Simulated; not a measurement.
Computed results, one entry a study.

### (KCl)2(NaI)1 [001] superlattice, started as rocksalt type: from the cell to its phonons

Symmetry: I4/mmm, No. 139, tetragonal system. The conventional cell has a = 4.526 Å, b = 4.526 Å, c = 19.676 Å, α = 90.00°, β = 90.00°, γ = 90.00°. Nearest to Cl lie 5 K at 3.18 to 3.21 Å and 1 Na at 3.23 Å. I has 4 Na at 3.20 Å and 2 K at 3.43 Å nearest. Nearest to K lie 5 Cl at 3.18 to 3.21 Å and 1 I at 3.43 Å. Na has 4 I at 3.20 Å and 2 Cl at 3.23 Å nearest. Farther neighbours and most contacts between anions are not listed.

```xyz
6
Lattice="3.2007 3.2007 0.0000 -3.2007 3.2007 0.0000 3.2007 0.0000 9.8380" Properties=species:S:1:pos:R:3 pbc="T T T"
Cl    0.0000    3.2007   -0.0490
Cl    3.2007    3.2007    3.3284
I     0.0000    3.2007    6.5587
K     0.0000    0.0000    0.1476
K     0.0000    3.2007    3.1317
Na    3.2007    3.2007    6.5587
```

| Quantity | Value |
| --- | --- |
| method | DFT PBE, scalar-relativistic, plane waves, PAW |
| program | unnamed code |
| settings of one run | cutoff 420 eV, 4×4×4 k-mesh, fixed occupations |
| cost | 3 runs, 3.9 min in all on 8 threads of Intel Xeon Platinum 8488C (Sapphire Rapids), shared host (the runs of this entry) |
| notes | The structure was built from a prototype and need not be the compound’s stable phase. The program’s warnings: field response mesh resolution and symmetry narrowed by fft grid. With the field response the log warns that the k mesh is coarse for the force constants too, so the frequencies may not be converged. Spin-orbit coupling is left out, which can matter for the heavy elements here. The starting cell was built on a prototype and not taken from a measurement, so the phase need not exist. With the macroscopic field of the longitudinal modes the top of the zone-centre spectrum lies at 190 cm⁻¹, against 135 cm⁻¹ without it. These are harmonic frequencies at zero temperature: anharmonic shifts, linewidths and thermal expansion are left out. |
| space group after relaxation (within 0.01 Å) | I4/mmm |
| volume per atom | 33.6 Å³ |
| gap on the k-mesh | 4.06 eV |
| highest optical mode at the zone centre (no LO-TO term) | 135 cm⁻¹ |
| top of the zone-centre spectrum with the field | 190 cm⁻¹ |
| lowest optical zone-centre mode | -49.5 cm⁻¹ |
| mean high-frequency dielectric constant | 2.59 |
| largest Born charge (third of the trace) | -1.20 e |
| imaginary modes at Γ (the only wavevector solved) | yes |

A zone-centre mode is imaginary (49.5i cm⁻¹), so this structure is not a minimum of the energy. Without the field, the optical modes at Γ span -50 to 135 cm⁻¹ (negative means imaginary).

[Logs are printed without paths, hosts, clocks, repeated set-up lines and the standing remarks that a program may print on its own settings, such as how far it seeks lower states.]

[Hosts, paths, dates, database ids (printed as entryN), source tags and the programs' standing remarks are cut or masked in the printed files.]
